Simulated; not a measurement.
WSeTe/WSeTe (multilayer of trigonal-prismatic sheets), computed twice by G0W0.

The cell holds 6 atoms: 2 W, 2 Se and 2 Te. Cell: a = 3.338 Å, b = 3.338 Å, c = 43.100 Å, α = 90.0°, β = 90.0°, γ = 120.0°. Regions: layer 1 (WSeTe), 3 atoms (1 W, 1 Se and 1 Te); layer 2 (WSeTe), 3 atoms (1 W, 1 Se and 1 Te). Vacuum lies along c.

```xyz
6
Lattice="3.3382 0.0000 0.0000 -1.6691 2.8909 0.0000 0.0000 0.0000 43.1000" Properties=species:S:1:pos:R:3
W     0.0000    1.9273   18.4480
Se    1.6691    0.9636   20.0791
Te    1.6691    0.9636   16.5697
W     1.6691    0.9636   24.9007
Se    0.0000    1.9273   26.5303
Te    0.0000    1.9273   23.0188
```

The structure was relaxed with PBEsol-D3(BJ). The runs that relaxed it are not among those shown. Spin-orbit coupling is left out unless a run names it.

The first (start PBEsol, 6×6×1 mesh, 494 empty bands, screening to 65 eV, PAW set soft_1 files; 4 threads of Arm Neoverse V1, shared host) gave, on its mesh: starting gap 0.87 eV, G0W0 gap 1.25 eV, mean of 1 + 4πα/V (set by the cell height) 4.52, 13 min.

The second gave: starting gap 0.87 eV, G0W0 gap 1.20 eV, mean of 1 + 4πα/V (set by the cell height) 4.54, 2.5 min.

Question: What was changed in the input? Choose among start, files, mesh, bands and cutoff, frequency model or another key.

Changed: empty bands from 494 to 204 and screening cutoff (eV) from 65.0 to 36. The starting gap stayed, which rules out the functional and points to the GW step. Other changes could give like numbers; this is the one that was made.

Limits: not at the basis limit; coarse mesh for a sheet; no spin-orbit coupling.

[Paths, hosts, dates, memory and timing lines, banners, echoed tables and standing remarks are left out of the program output.]

[Logs are printed without paths, hosts, clocks, repeated set-up lines and the standing remarks that a program may print on its own settings, such as how far it seeks lower states.]

[Runs of the session that timed out or met a known fault of the program may be left out.]

[Cells called generated may have been cut or substituted from an entry of the Crystallography Open Database or the Materials Project.]

[Hosts, paths, dates, database ids (printed as entryN), source tags and the programs' standing remarks are cut or masked in the printed files.]
